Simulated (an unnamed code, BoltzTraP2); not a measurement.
# Band extrema and thermoelectric coefficients of CsKF2 (invented, CuAu-ordered zincblende type), part 3 of 3

Aim: where do the bands of CsKF2 (invented, CuAu-ordered zincblende type) have their extrema, how heavy are electrons and holes, and what Seebeck coefficient follows?

unnamed code; DFT PBE, scalar-relativistic, plane waves, PAW.

So far, gap on the ground-state mesh (eV): step 2 (a first look on a coarse mesh) 4.42; step 3 (relaxation) 4.54; step 5 (bands over the whole zone) 4.54; step 6 (curvature at the band edges) 4.54.

### 8. BoltzTraP2

A public code on the same bands checks the own sums.

This step: DFT PBE, scalar-relativistic, plane waves, PAW; rigid bands, constant relaxation time (BoltzTraP2 26.3.1).

The run is started by

```console
$ btp2 -vv -n 2 interpolate -m 5 -e -0.15 -E 0.15 boltztrap.boltztrap
$ btp2 -vv -n 2 integrate interpolation.bt2 300:1000:300
```

Numbers of over 12 decimals in the logs are rounded to 6 here.

What it wrote:

```text
[... loader messages cut ...]
INFO    │ successfully loaded a VASP calculation
INFO    │ Fermi energy: 0.097609
INFO    │ Number of independent second-order linear response tensors: 2
INFO    │ Nvalence (before BANDANA) = 32.0
INFO    │ BANDANA output
INFO    │ 10 -0.013133 -0.00584912 True
INFO    │ 11 -0.010141 -0.00319116 True
INFO    │ 12 -0.00583847 -0.00174179 True
INFO    │ 13 -0.00523938 0.00557897 True
INFO    │ 14 0.00124463 0.00557897 True
INFO    │ 15 0.00302127 0.014105 True
INFO    │ 16 0.181114 0.265881 True
INFO    │ 17 0.244191 0.281635 True
INFO    │ Nvalence (after BANDANA chops off low and high lying bands) = 12.0
INFO    │ there are 216 irreducible k points in the input
INFO    │ 1080 irreducible k points have been requested
INFO    │ 16 unique rotations
INFO    │ 17280 total k points in the sphere
INFO    │ 1309 irreducible k points have been generated
INFO    │ the interpolation took 0.154 s
INFO    │ about to save the results to <dir>
INFO    │ saving the results took 0.0494 s
INFO    │ successfully loaded a BT2 calculation
INFO    │ Fermi energy: 0.097609
INFO    │ sucessfully loaded interpolation.bt2
INFO    │ rebuilding the bands took 0.252 s
INFO    │ computing the DOS took 0.144 s
INFO    │ smoothing the DOS took 0.000568 s
INFO    │ Temperatures: [300. 600. 900.]
INFO    │ Fermi level from DFT: 0.097609
INFO    │ Refined Fermi level: 0.097713
INFO    │ Intrinsic chemical potential for each T: [0.09771276 0.09771276 0.09771276]
INFO    │ Chemical potentials: [0.01322553 0.01370017 0.01417482 0.01464947 0.01512412 0.01559876
INFO    │  ...
INFO    │ computing the FD moments took 0.131 s
INFO    │ trace output file: interpolation.trace
INFO    │ conductivity/seebeck output file: interpolation.condtens
INFO    │ Hall coefficient output file: interpolation.halltens
INFO    │ JSON output file: interpolation.btj
```

Elapsed: 3.6 s, on 2 threads of Arm Neoverse V2, shared host; peak memory 0.56 GiB.

Resolved: 1.6 or more steps of the interpolation mesh to the thermal or Fermi wavevector, and some 400 points in the thermal shell; interpolated between the rows of .condtens and .halltens to the stated doping; y agrees with x. Transport, by row:

```csv
T (K),"doping (cm^-3, + holes)",mu - E_VBM (eV),S x (uV/K),S z (uV/K),sigma/tau x (1/(Ω m s)),sigma/tau z (1/(Ω m s)),kappa_e/tau x (W/(m K s)),kappa_e/tau z (W/(m K s)),"R_H xyz, B along z (cm³/C)",resolved by the mesh
300,-1.00e21,5.13,-22.7,-18.4,4.31e19,3.65e19,3.10e14,2.62e14,-0.00622,yes
300,-3.00e20,4.819,-36.9,-38.1,1.44e19,1.25e19,1.02e14,8.83e13,-0.0207,no
300,-1.00e20,4.676,-79,-75.2,4.87e18,4.44e18,3.37e13,2.94e13,-0.0634,no
300,-3.00e19,4.596,-146.4,-148.6,1.50e18,1.35e18,9.24e12,8.14e12,-0.21,no
300,-1.00e19,4.551,-227.9,-230,5.03e17,4.48e17,2.93e12,2.64e12,-0.629,no
300,-1.00e18,4.484,-419.7,-417.5,5.04e16,4.54e16,2.84e11,2.70e11,-6.31,no
300,1.00e18,0.1419,679.9,663.5,5.62e15,5.56e15,2.94e10,2.22e10,6.4,yes
300,1.00e19,0.0821,481.9,465.4,5.61e16,5.54e16,2.95e11,2.21e11,0.64,yes
300,3.00e19,0.053,388.1,371.5,1.68e17,1.65e17,8.84e11,6.61e11,0.213,yes
300,1.00e20,0.0194,287.4,270.1,5.51e17,5.38e17,2.95e12,2.16e12,0.0641,yes
300,3.00e20,-0.0157,200.7,181.1,1.59e18,1.52e18,8.79e12,6.14e12,0.0215,yes
600,-1.00e21,5.125,-37,-34.6,4.28e19,3.60e19,6.12e14,5.08e14,-0.00625,yes
600,-3.00e20,4.811,-75.3,-74.5,1.42e19,1.23e19,1.89e14,1.63e14,-0.0207,yes
600,-1.00e20,4.66,-138.1,-134.9,4.88e18,4.33e18,5.97e13,5.26e13,-0.0625,yes
600,-3.00e19,4.56,-225.9,-224,1.48e18,1.32e18,1.72e13,1.50e13,-0.209,yes
600,-1.00e19,4.492,-315.4,-314,4.95e17,4.43e17,5.61e12,4.90e12,-0.628,yes
600,-1.00e18,4.367,-511.4,-510,4.96e16,4.44e16,5.55e11,4.86e11,-6.28,yes
600,1.00e18,0.3534,783.4,741.3,3.73e15,2.91e15,3.06e10,1.35e10,7.67,yes
600,1.00e19,0.2342,585.2,543,3.72e16,2.90e16,3.06e11,1.36e11,0.767,yes
600,3.00e19,0.1771,490.8,448.5,1.11e17,8.66e16,9.16e11,4.06e11,0.256,yes
600,1.00e20,0.1139,388,345.2,3.68e17,2.84e17,3.03e12,1.34e12,0.077,yes
600,3.00e20,0.0543,296.1,251.7,1.07e18,8.10e17,8.89e12,3.88e12,0.0258,yes
600,1.00e21,-0.0166,200.8,151.6,3.27e18,2.28e18,2.75e13,1.17e13,0.0079,yes
900,-1.00e21,5.117,-54.7,-49.6,4.25e19,3.55e19,8.86e14,7.02e14,-0.00625,yes
900,-3.00e20,4.797,-107.5,-105.5,1.40e19,1.21e19,2.65e14,2.25e14,-0.0208,yes
900,-1.00e20,4.631,-181.2,-178.3,4.81e18,4.22e18,8.42e13,7.30e13,-0.0625,yes
900,-3.00e19,4.507,-276,-273.2,1.46e18,1.29e18,2.46e13,2.13e13,-0.209,yes
900,-1.00e19,4.413,-367.8,-365.2,4.87e17,4.32e17,8.11e12,7.03e12,-0.626,yes
900,-1.00e18,4.23,-564.9,-562.4,4.88e16,4.33e16,8.06e11,6.99e11,-6.27,yes
900,1.00e18,0.6026,845.1,800.6,2.34e15,1.48e15,2.15e10,1.07e10,9.95,yes
900,1.00e19,0.4239,646.7,602.2,2.34e16,1.48e16,2.15e11,1.07e11,0.995,yes
900,3.00e19,0.3386,552.1,507.6,7.00e16,4.42e16,6.44e11,3.19e11,0.332,yes
900,1.00e20,0.2447,448.8,404.2,2.32e17,1.46e17,2.14e12,1.06e12,0.0997,yes
900,3.00e20,0.1582,355.2,310.3,6.83e17,4.23e17,6.31e12,3.15e12,0.0334,yes
900,1.00e21,0.0602,255.1,209.2,2.15e18,1.26e18,2.00e13,1.02e13,0.0102,yes
```

Where its mesh resolves the carriers it lies within 4 µV/K of the own sums, in the mean over directions.

### 9. What came out

| Property | Result |
| --- | --- |
| gap | 4.545 eV, indirect |
| valence-band maximum | M |
| conduction-band minimum | Γ |
| electron masses (mₑ) | 0.543, 0.543, 0.611 |
| hole masses (mₑ) | 4, 4.31, 4.31 |
| Seebeck coefficient at 300 K, n-type 1e19 cm⁻³ (x, y, z) | -229, -229, -228 µV/K |
| Seebeck coefficient at 300 K, p-type 1e19 cm⁻³ (x, y, z) | 483, 483, 468 µV/K |

What this shows: CsKF2 (invented, CuAu-ordered zincblende type) has an indirect gap of 4.54 eV at this level, from M to Γ, with conductivity masses of 0.56 mₑ (from the curvature) for electrons and 4.2 mₑ for holes. The conduction valley is nearly isotropic. At 1e20 cm⁻³ and 300 K the power factor over τ is larger for holes, by a factor of 1.6; equal relaxation times are assumed, which favours heavy bands. BoltzTraP2 and the finer own interpolation differ by 0 µV/K in the median over 30 shared points, 4 at most. Between 1e17 and 1e18 cm⁻³ the Seebeck coefficient of holes falls by 198 µV/K, the (k/e) ln 10 = 198 µV/K a decade of a non-degenerate gas. Holes this heavy tend to trap themselves as small polarons, for which band transport fails. Holes in wide-gap halides tend to trap themselves and hop, and such crystals are hard to dope, so the p-type rows are formal. Semilocal functionals usually give gaps that are too small, and light masses that are too light along with them. Spin–orbit coupling is left out, which can shift and split bands of the heavier elements. The structure was built on a prototype and is not known to exist; its stability against other structures was not tested. Heavy hole masses rest on level differences of a few meV, which the changing plane-wave count disturbs at this cutoff; they can be off by a quarter.

[Launcher and loader lines and one remark on files are left out of these logs.]

[Logs are printed without paths, hosts, clocks, repeated set-up lines and the standing remarks that a program may print on its own settings, such as how far it seeks lower states.]

[Hosts, paths, dates, database ids (printed as entryN), source tags and the programs' standing remarks are cut or masked in the printed files.]
